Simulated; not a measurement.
# NiSi2/Si/NiSi2: the effect of an inserted layer

What does a monolayer at the interface do to tunnelling in NiSi2/Si/NiSi2? Both electrodes are NiSi2 fluorite(111); the barrier is Si diamond(111) (whole bilayers). In the first transport cell, after relaxation, the nearest pair of electrode and barrier is Si–Si at 2.36 Å, along the normal, at the lower face and Si–Si at 2.36 Å, along the normal, at the upper one. Added layers are forced onto the same net, whatever their own spacing. All share a net of side 3.854 Å, which strains the lower electrode by +0.4 % and the barrier by -0.4 %, against typed lattice constants near PBE's. The first steps treat the bulk electrodes alone.

Method: PBE DFT, plane waves, PAW files, in the first sound run; inputs show where later runs differ.

Report form: the programs' logs are mostly left out.

## Step 1: The starting structure

It takes space group R-3m (No. 166, trigonal). Conventional cell: a = 3.854 Å, b = 3.854 Å, c = 9.380 Å, α = 90.00°, β = 90.00°, γ = 120.00°. Nearest to Si lie 4 Ni at 2.35 to 2.36 Å. Nearest to Ni lie 8 Si at 2.35 to 2.36 Å. Farther neighbours are not listed.

As a file:

```cif
data_structure
_symmetry_space_group_name_H-M 'R-3m:H'
_symmetry_Int_Tables_number 166
_cell_length_a 3.8540
_cell_length_b 3.8540
_cell_length_c 9.3803
_cell_angle_alpha 90.000
_cell_angle_beta 90.000
_cell_angle_gamma 120.000
_cell_volume 120.66
loop_
_atom_site_label
_atom_site_type_symbol
_atom_site_symmetry_multiplicity
_atom_site_Wyckoff_symbol
_atom_site_fract_x
_atom_site_fract_y
_atom_site_fract_z
_atom_site_occupancy
Si1 Si 6 c 0.00000 0.00000 0.25000 1
Ni1 Ni 3 a 0.66667 0.33333 0.33333 1
```

## Step 2: Layer spacing of the electrode

The electrode is held to the junction's net and relaxed along the normal; its spacing is used for the ideal lead layers.

Contents of input.yaml:

```yaml
crystal:
  lattice:
    - [3.854, 0.0, 0.0]
    - [-1.927, 3.3376619062, 0.0]
    - [0.0, 0.0, 9.3803275766]
  atoms:
    - { symbol: Si, position: [0.0, 0.0, 0.0] }
    - { symbol: Ni, position: [0.3333333333, 0.6666666667, 0.0833333333] }
    - { symbol: Si, position: [0.6666666667, 0.3333333333, 0.1666666667] }
    - { symbol: Si, position: [0.3333333333, 0.6666666667, 0.3333333333] }
    - { symbol: Ni, position: [0.6666666667, 0.3333333333, 0.4166666667] }
    - { symbol: Si, position: [0.0, 0.0, 0.5] }
    - { symbol: Si, position: [0.6666666667, 0.3333333333, 0.6666666667] }
    - { symbol: Ni, position: [0.0, 0.0, 0.75] }
    - { symbol: Si, position: [0.3333333333, 0.6666666667, 0.8333333333] }
kpoints:
  mp_grid: { grid: [12, 12, 3] }
scf:
  occupations: { method: fermi_dirac, width: 0.1 }
  max_iter: 150
hamiltonian:
  xc: pbe
relax:
  f_tol: 0.01
  max_steps: 40
  cell: { fix: [a, b, angles] }
```

Started as:

```console
$ dft run input.yaml --threads 8 --pin off --max-ram 24576MiB --backend cpu --events-out ev --progress --plain --runs-dir out
```

Run time: 7 s. Hardware: 8 threads of Arm Neoverse V2, shared host; peak memory 0.73 GiB; 52 s of CPU time.

This run has no spin polarisation, although Ni can carry a moment.

The steps of the relaxation:

| step | energy less that of the first step (eV) | largest force component (eV/Å) | pressure (GPa) | volume (Å³) |
| --- | --- | --- | --- | --- |
| 1 | 0.0000 | 0.0166 | 0.47 | 120.66 |
| 2 | -0.0057 | 0.0101 | -0.22 | 121.23 |
| 3 | -0.0072 | 0.0026 | -0.80 | 121.73 |
| 4* | -0.0075 | 0.0026 | -0.80 | 121.73 |

Relaxation steps marked * repeat the geometry before them on a plane-wave basis chosen anew for their cell, so energy and pressure can jump there.

Forces are held to the 36 operations that the run works with; a distortion that breaks them can't arise in this run.

| conventional cell, symmetrised | before | after | change |
| --- | --- | --- | --- |
| a (Å) | 3.854 | 3.854 | +0.0 % |
| b (Å) | 3.854 | 3.854 | +0.0 % |
| c (Å) | 9.380 | 9.464 | +0.9 % |
| volume (Å³/atom) | 13.41 | 13.53 | +0.9 % |

This step gave:

| Item | Value |
| --- | --- |
| free energy | -21337.2462 eV |
| Fermi energy | 12.77 eV |
| pressure | -0.7989 GPa |

The relaxation ends with a largest force component of 0.0026 eV/Å.

## Step 3: Relaxing the interfaces, 14 atoms

System of this step: NiSi2/Si/NiSi2. The cell holds 14 atoms: 12 Si and 2 Ni. Cell: a = 3.854 Å, b = 3.854 Å, c = 33.917 Å, α = 90.0°, β = 90.0°, γ = 120.0°. Vacuum lies along c.

The starting distances are typed guesses, too rough for a quantity that is exponential in distance. A short slab in vacuum serves: only the barrier and the layers next to it are taken over, and later cells can add or drop layers in the barrier's middle. The dipole correction removes the field that unlike faces would set up across the vacuum.

Contents of input.yaml:

```yaml
crystal:
  lattice:
    - [3.854, 0.0, 0.0]
    - [-1.927, 3.3376619062, 0.0]
    - [0.0, 0.0, 33.9171319914]
  atoms:
    - { symbol: Si, position: [0.33333333, 0.66666667, 0.2358689998] }
    - { symbol: Si, position: [0.0, 0.0, 0.2819633432] }
    - { symbol: Ni, position: [0.33333333, 0.66666667, 0.3050105149] }
    - { symbol: Si, position: [0.66666667, 0.33333333, 0.3280576866] }
    - { symbol: Si, position: [0.66666667, 0.33333333, 0.3949855154] }
    - { symbol: Si, position: [0.0, 0.0, 0.4183220675] }
    - { symbol: Si, position: [0.0, 0.0, 0.4883317239] }
    - { symbol: Si, position: [0.33333333, 0.66666667, 0.5116682761] }
    - { symbol: Si, position: [0.33333333, 0.66666667, 0.5816779325] }
    - { symbol: Si, position: [0.66666667, 0.33333333, 0.6050144846] }
    - { symbol: Si, position: [0.66666667, 0.33333333, 0.6719423134] }
    - { symbol: Ni, position: [0.0, 0.0, 0.6949894851] }
    - { symbol: Si, position: [0.33333333, 0.66666667, 0.7180366568] }
    - { symbol: Si, position: [0.0, 0.0, 0.7641310002] }
kpoints:
  mp_grid: { grid: [8, 8, 1] }
scf:
  occupations: { method: fermi_dirac, width: 0.1 }
  max_iter: 150
hamiltonian:
  xc: pbe
efield:
  axis: 3
  dipole_correction: true
relax:
  f_tol: 0.04
  max_steps: 60
output:
  forces: true
```

Run time: 7.9 s. Hardware: 8 threads; peak memory 1.2 GiB.

The steps of the relaxation:

| step | energy less that of the first step (eV) | largest force component (eV/Å) |
| --- | --- | --- |
| 1 | 0.0000 | 0.7735 |
| 2 | -0.0858 | 0.3065 |
| 3 | -0.1047 | 0.0289 |
| 4 | -0.1047 | 0.0292 |

The run keeps the 6 symmetry operations that it works with, so distortions that break them were not tested.

The atoms that moved most (Å):

| atom | dx | dy | dz | length |
| --- | --- | --- | --- | --- |
| Ni12 | 0.000 | 0.000 | 0.159 | 0.159 |
| Ni3 | 0.000 | 0.000 | -0.159 | 0.159 |
| Si13 | 0.000 | 0.000 | 0.145 | 0.145 |
| Si2 | 0.000 | 0.000 | -0.145 | 0.145 |
| Si14 | 0.000 | 0.000 | 0.119 | 0.119 |
| Si1 | 0.000 | 0.000 | -0.119 | 0.119 |
| Si4 | 0.000 | 0.000 | -0.086 | 0.086 |
| Si11 | 0.000 | 0.000 | 0.086 | 0.086 |

Numbers from this step:

```yaml
free_energy: -19307.5305 eV
fermi_energy: 2.180 eV
work_function_upper_face: 5.337 eV
work_function_lower_face: 5.338 eV
dipole_moment: 1.69e-6 e·Å
dipole_field: 7.00e-7 V/Å
```

The largest force component on a free atom ends at 0.029 eV/Å. The work functions of the outer faces are 5.34 and 5.34 eV.

## Step 4: T(E) of the junction, inserted clean, atomic planes in the barrier 6

This step: PBE DFT, plane waves, PAW files; ballistic transmission by layer matching between semi-infinite leads.

System of this step: NiSi2/Si/NiSi2. The cell holds 56 atoms: 40 Si and 16 Ni. Its edges and angles: a = 3.854 Å, b = 3.854 Å, c = 76.430 Å, α = 90.0°, β = 90.0°, γ = 120.0°. Regions: left electrode, 25 atoms (17 Si and 8 Ni); barrier, 6 atoms (6 Si); right electrode, 25 atoms (17 Si and 8 Ni). Vacuum lies along c.

The relaxed core is set between ideal electrode layers (this cell holds 6 atomic planes between the electrodes; where that differs from the relaxed slab, whole periods were copied in or cut out without a new relaxation), which the solver continues as semi-infinite leads. A wide energy window on a coarse mesh (12×12) shows where the Fermi level lies against the barrier's bands; the projected density of states shows how far the metals' states reach in.

Contents of input.yaml:

```yaml
crystal:
  lattice:
    - [3.854, 0.0, 0.0]
    - [-1.927, 3.3376619062, 0.0]
    - [0.0, 0.0, 76.4298975148]
  atoms:
    - { symbol: Si, position: [0.0, 0.0, 0.0915871959] }
    - { symbol: Si, position: [0.66666667, 0.33333333, 0.1120754891] }
    - { symbol: Ni, position: [0.0, 0.0, 0.1224683395] }
    - { symbol: Si, position: [0.33333333, 0.66666667, 0.1328611898] }
    - { symbol: Si, position: [0.0, 0.0, 0.153349483] }
    - { symbol: Ni, position: [0.33333333, 0.66666667, 0.1637423333] }
    - { symbol: Si, position: [0.66666667, 0.33333333, 0.1741351837] }
    - { symbol: Si, position: [0.33333333, 0.66666667, 0.1946234769] }
[... 44 atom lines left out ...]
    - { symbol: Si, position: [0.0, 0.0, 0.8671388102] }
    - { symbol: Ni, position: [0.33333333, 0.66666667, 0.8775316605] }
    - { symbol: Si, position: [0.66666667, 0.33333333, 0.8879245109] }
    - { symbol: Si, position: [0.33333333, 0.66666667, 0.9084128041] }
kpoints:
  mp_grid: { grid: [8, 8, 1] }
scf:
  occupations: { method: fermi_dirac, width: 0.1 }
  max_iter: 150
hamiltonian:
  xc: pbe
output:
  transmission:
    kmesh: [12, 12]
    e_range: [-3, 3]
    de: 0.1
    leads: [[10, 13], [42, 45]]
  dos: { projected: true, e_range: [-6, 5], de: 0.05 }
  write_potential: true
  write_density: true
  volumetric_format: npy
```

The job ended after 2.4 min (8 threads; peak memory 12 GiB; 17 min of CPU time).

Numbers from this step:

| Property | Result |
| --- | --- |
| free energy | -118881.7901 eV |
| Fermi energy | 8.551 eV |
| level to which the leads are filled | 0 eV from the Fermi level |
| transmission at the Fermi level (a spin, zone mean) | 0.09416 |
| channels of the lower lead | 1.076 |
| channels of the upper lead | 1.076 |
| potential step in the lower lead | 11.2 meV |
| potential step in the upper lead | 11.2 meV |

One spin. The transmission, zone mean by energy, zero at the Fermi level:

| energy (eV) | transmission, zone mean |
| --- | --- |
| -3.00 | 0.474 |
| -2.70 | 0.488 |
| -2.60 | 0.499 |
| -2.40 | 0.356 |
| -2.10 | 0.731 |
| -2.00 | 0.801 |
| -1.90 | 0.657 |
| -1.60 | 0.371 |
| -1.30 | 0.179 |
| -1.00 | 0.165 |
| -0.70 | 0.106 |
| -0.40 | 0.0843 |
| -0.10 | 0.122 |
| 0.00 | 0.0942 |
| 0.10 | 0.0735 |
| 0.40 | 0.0741 |
| 0.70 | 0.112 |
| 1.00 | 0.270 |
| 1.30 | 0.482 |
| 1.40 | 0.507 |
| 1.60 | 0.359 |
| 1.90 | 0.375 |
| 2.10 | 0.853 |
| 2.40 | 1.30 |
| 2.60 | 1.43 |
| 2.70 | 1.39 |
| 3.00 | 1.29 |

One spin. Open channels, zone mean, lower lead = upper lead against energy, zero at the Fermi level:

| energy (eV) | open channels, zone mean, lower lead = upper lead |
| --- | --- |
| -3.00 | 1.11 |
| -2.80 | 1.42 |
| -2.70 | 1.51 |
| -2.50 | 1.59 |
| -2.40 | 1.76 |
| -2.20 | 1.76 |
| -2.00 | 1.80 |
| -1.90 | 1.84 |
| -1.70 | 1.92 |
| -1.50 | 1.59 |
| -1.40 | 1.51 |
| -1.20 | 1.40 |
| -1.10 | 1.15 |
| -0.90 | 1.02 |
| -0.70 | 0.979 |
| -0.60 | 0.854 |
| -0.40 | 0.681 |
| -0.20 | 0.993 |
| -0.10 | 1.12 |
| 0.00 | 1.08 |
| 0.10 | 1.20 |
| 0.20 | 1.16 |
| 0.40 | 1.37 |
| 0.60 | 1.59 |
| 0.70 | 1.67 |
| 0.90 | 1.84 |
| 1.10 | 2.05 |
| 1.20 | 1.92 |
| 1.40 | 1.55 |
| 1.50 | 1.47 |
| 1.70 | 0.653 |
| 1.90 | 0.701 |
| 2.00 | 1.24 |
| 2.20 | 2.74 |
| 2.40 | 2.93 |
| 2.50 | 2.83 |
| 2.70 | 3.12 |
| 2.80 | 3.25 |
| 3.00 | 2.71 |

Transmission over k1 and k2. At 0.0000 eV from the Fermi level; zeros and values more than six decades under the largest are shown at that floor.

log10 of the mean of each cell; the least values stand at a floor. Values, 12 rows by 12 columns:
```
-2.4 -2.1 -2.0 -6.0 -6.0 -2.0 -2.1 -2.4 -3.6 -6.0 -6.0 -3.6
-6.0 -2.0 -0.9 -0.9 -1.4 -0.9 -0.9 -2.0 -6.0 -6.0 -6.0 -6.0
-6.0 -6.0 -0.9 -0.6 -0.8 -0.8 -0.6 -0.9 -6.0 -6.0 -6.0 -6.0
-6.0 -6.0 -1.4 -0.8 -0.5 -3.3 -0.5 -0.8 -1.4 -6.0 -6.0 -3.6
-2.4 -2.0 -0.9 -0.8 -3.3  0.0  0.0 -3.3 -0.8 -0.9 -2.0 -2.4
-2.4 -2.1 -0.9 -0.6 -0.5  0.0 -3.0  0.0 -0.5 -0.6 -0.9 -2.1
-2.4 -2.4 -2.0 -0.9 -0.8 -3.3  0.0  0.0 -3.3 -0.8 -0.9 -2.0
-6.0 -3.6 -6.0 -6.0 -1.4 -0.8 -0.5 -3.3 -0.5 -0.8 -1.4 -6.0
-6.0 -6.0 -6.0 -6.0 -6.0 -0.9 -0.6 -0.8 -0.8 -0.6 -0.9 -6.0
-6.0 -6.0 -6.0 -6.0 -6.0 -2.0 -0.9 -0.9 -1.4 -0.9 -0.9 -2.0
-2.4 -3.6 -6.0 -6.0 -3.6 -2.4 -2.1 -2.0 -6.0 -6.0 -2.0 -2.1
-2.4 -2.4 -6.0 -6.0 -6.0 -2.4 -2.4 -2.4 -6.0 -6.0 -6.0 -2.4
```
Columns: k1 (b1) from -0.5 to 0.417; rows upwards: k2 (b2) from -0.5 to 0.417.

Open channels of the lower lead over k1 and k2. At 0.0000 eV from the Fermi level.

Ten even steps from '_' (0.00) to '@' (3.00):
```
------____--------____--
__----**--**----________
____**@@****@@**________
____--**@@--@@**--____--
----****--****--****----
------@@@@******@@@@----
------****--****--****--
__--____--**@@--@@**--__
__________**@@****@@**__
__________----**--**----
----____--------____----
----______------______--
```
Columns: k1 (b1) from -0.5 to 0.417; rows upwards: k2 (b2) from -0.5 to 0.417.

Projected DOS an atom over height of the atomic layer and energy from the Fermi level. Layers: Si Si Ni Si Si Ni Si Si Ni Si Si Ni Si Si Ni Si Si Ni Si Si Ni Si Si Ni Si Si Si Si Si Si Si Si Ni Si Si Ni Si Si Ni Si Si Ni Si Si Ni Si Si Ni Si Si Ni Si Si Ni Si Si; projections on atoms miss part of the total, and the computed bands can run out at the top of the range; a column is the mean of 4 neighbouring layers, the last of those left over.

Values in states/eV, 22 rows by 14 columns, each cell a mean:
```
0.09 0.08 0.06 0.08 0.07 0.07 0.10 0.10 0.07 0.07 0.08 0.06 0.08 0.09
0.30 0.26 0.24 0.27 0.27 0.26 0.31 0.31 0.26 0.27 0.27 0.24 0.26 0.30
0.36 0.35 0.31 0.34 0.34 0.31 0.45 0.45 0.31 0.34 0.34 0.31 0.35 0.36
0.42 0.41 0.31 0.39 0.39 0.37 0.58 0.58 0.37 0.39 0.39 0.31 0.41 0.42
0.45 0.46 0.38 0.42 0.45 0.41 0.58 0.58 0.41 0.45 0.42 0.38 0.46 0.45
0.42 0.47 0.50 0.55 0.52 0.38 0.56 0.56 0.38 0.52 0.55 0.50 0.47 0.42
0.47 0.30 0.23 0.23 0.21 0.24 0.37 0.37 0.24 0.21 0.23 0.23 0.30 0.47
0.48 0.38 0.34 0.38 0.43 0.35 0.31 0.31 0.35 0.43 0.38 0.34 0.38 0.48
0.35 0.41 0.41 0.45 0.42 0.34 0.19 0.19 0.34 0.42 0.45 0.41 0.41 0.35
0.36 0.32 0.32 0.31 0.32 0.25 0.12 0.12 0.25 0.32 0.31 0.32 0.32 0.36
0.28 0.18 0.23 0.22 0.22 0.23 0.17 0.17 0.23 0.22 0.22 0.23 0.18 0.28
0.29 0.19 0.19 0.19 0.20 0.39 0.31 0.31 0.39 0.20 0.19 0.19 0.19 0.29
0.63 0.39 0.32 0.31 0.31 0.50 0.36 0.36 0.50 0.31 0.31 0.32 0.39 0.63
0.79 0.48 0.57 0.50 0.50 0.88 0.55 0.55 0.88 0.50 0.50 0.57 0.48 0.79
0.67 0.59 0.89 0.62 0.60 1.47 0.66 0.66 1.47 0.60 0.62 0.89 0.59 0.67
0.95 0.81 1.31 0.77 0.79 2.11 0.61 0.61 2.11 0.79 0.77 1.31 0.81 0.95
1.44 1.55 2.92 1.56 1.56 1.87 0.61 0.61 1.87 1.56 1.56 2.92 1.55 1.44
0.77 0.73 1.14 0.75 0.75 0.98 0.59 0.59 0.98 0.75 0.75 1.14 0.73 0.77
0.74 0.72 0.98 0.71 0.73 1.05 0.39 0.39 1.05 0.73 0.71 0.98 0.72 0.74
0.67 1.08 1.35 1.06 1.06 0.92 0.25 0.25 0.92 1.06 1.06 1.35 1.08 0.67
0.35 0.55 0.62 0.56 0.56 0.38 0.18 0.18 0.38 0.56 0.56 0.62 0.55 0.35
0.27 0.34 0.33 0.36 0.34 0.28 0.23 0.23 0.28 0.34 0.36 0.33 0.34 0.27
```
Columns: height of the atomic layer (Å) from 8.77 to 67.7 (not evenly spaced); rows upwards: energy from the Fermi level (eV) from -6 to 5.

At the Fermi level the transmission is 0.094, as a zone mean for one spin on this coarse mesh. At the Fermi level the layers of this cell's barrier hold from 0.057 to 0.12 states an eV and atom: none is empty there, through tails of the electrodes' states or through bands of its own. In the worse lead the potential repeats within 11 meV, which the program lets pass.

## Step 5: Conductance on a fine mesh, inserted clean, atomic planes in the barrier 6

The conductance needs T(E) within ten thermal energies of the Fermi level, on steps under 1.5 kT, and a finer mesh (24×24), since the current can rest on few wavevectors.

input.yaml, as its differences from that of step 4:

```diff
@@ -71,9 +71,5 @@
   transmission:
-    kmesh: [12, 12]
-    e_range: [-3, 3]
-    de: 0.1
+    kmesh: [24, 24]
+    e_range: [-0.26, 0.27]
+    de: 0.0375
     leads: [[10, 13], [42, 45]]
-  dos: { projected: true, e_range: [-6, 5], de: 0.05 }
-  write_potential: true
-  write_density: true
-  volumetric_format: npy
```

Elapsed: 2.6 min, on 8 threads; peak memory 11 GiB.

Numbers from this step:

One spin. Transmission, zone mean against energy, zero at the Fermi level:

| energy (eV) | transmission, zone mean |
| --- | --- |
| -0.260 | 0.100 |
| -0.223 | 0.107 |
| -0.185 | 0.133 |
| -0.147 | 0.129 |
| -0.110 | 0.134 |
| -0.072 | 0.135 |
| -0.035 | 0.127 |
| 0.003 | 0.125 |
| 0.040 | 0.109 |
| 0.077 | 0.110 |
| 0.115 | 0.0984 |
| 0.152 | 0.105 |
| 0.190 | 0.111 |
| 0.228 | 0.117 |
| 0.265 | 0.106 |

One spin. Open channels, zone mean, lower lead = upper lead against energy, zero at the Fermi level:

| energy (eV) | open channels, zone mean, lower lead = upper lead |
| --- | --- |
| -0.260 | 0.842 |
| -0.223 | 0.873 |
| -0.185 | 0.894 |
| -0.147 | 0.936 |
| -0.110 | 0.988 |
| -0.072 | 1.01 |
| -0.035 | 1.03 |
| 0.003 | 1.02 |
| 0.040 | 1.06 |
| 0.077 | 1.08 |
| 0.115 | 1.13 |
| 0.152 | 1.14 |
| 0.190 | 1.16 |
| 0.228 | 1.24 |
| 0.265 | 1.28 |

Transmission over k1 and k2. At 0.0025 eV from the Fermi level.

Values, 12 rows by 16 columns, each cell a mean:
```
0.004 0.006 0.007 0.003 0.000 0.000 0.004 0.008 0.005 0.004 0.002 0.000 0.000 0.000 0.000 0.002
0.002 0.008 0.053 0.416 0.317 0.021 0.333 0.393 0.062 0.014 0.001 0.000 0.000 0.000 0.000 0.000
0.000 0.001 0.509 0.591 0.191 0.102 0.106 0.142 0.618 0.302 0.267 0.000 0.000 0.000 0.000 0.000
0.000 0.000 0.015 0.069 0.151 0.266 0.062 0.143 0.217 0.146 0.043 0.006 0.000 0.000 0.000 0.000
0.003 0.005 0.353 0.084 0.106 0.058 0.551 0.793 0.501 0.144 0.088 0.090 0.337 0.032 0.003 0.003
0.005 0.008 0.210 0.593 0.182 0.224 0.596 0.325 0.173 0.678 0.214 0.177 0.493 0.388 0.014 0.005
0.004 0.004 0.014 0.395 0.147 0.173 0.168 0.646 0.467 0.770 0.467 0.123 0.131 0.428 0.074 0.007
0.001 0.001 0.001 0.001 0.275 0.040 0.093 0.171 0.305 0.357 0.193 0.173 0.116 0.049 0.267 0.001
0.000 0.000 0.000 0.000 0.000 0.000 0.323 0.134 0.205 0.119 0.123 0.155 0.161 0.116 0.267 0.000
0.000 0.000 0.000 0.000 0.000 0.000 0.031 0.374 0.576 0.281 0.052 0.068 0.449 0.703 0.073 0.003
0.002 0.000 0.000 0.000 0.000 0.000 0.003 0.007 0.020 0.069 0.267 0.000 0.295 0.046 0.015 0.006
0.004 0.003 0.001 0.000 0.000 0.000 0.003 0.004 0.005 0.004 0.001 0.000 0.000 0.001 0.004 0.004
```
Columns: k1 (b1) from -0.5 to 0.458; rows upwards: k2 (b2) from -0.5 to 0.458.

G = 7.3e13 S/m² (1/G = 0.0136 Ω µm²). The largest error estimate is 27 %, from the mesh across the current. In the worse lead the potential repeats within 11 meV, which the program lets pass, though it still puts 14 % of error on the junction's conductance through them. By hand, Landauer's formula with T at one energy: G = (e²/h) ΣT / A = 3.874e-5 S × 0.251 / 12.86 Å² = 7.6e13 S/m², with T summed over both spins. The printed value averages T over the Fermi window and is 0.97 times this.

[end of part 1 of 3]

[Logs are printed without paths, hosts, clocks, repeated set-up lines and the standing remarks that a program may print on its own settings, such as how far it seeks lower states.]

[Hosts, paths, dates, database ids (printed as entryN), source tags and the programs' standing remarks are cut or masked in the printed files.]
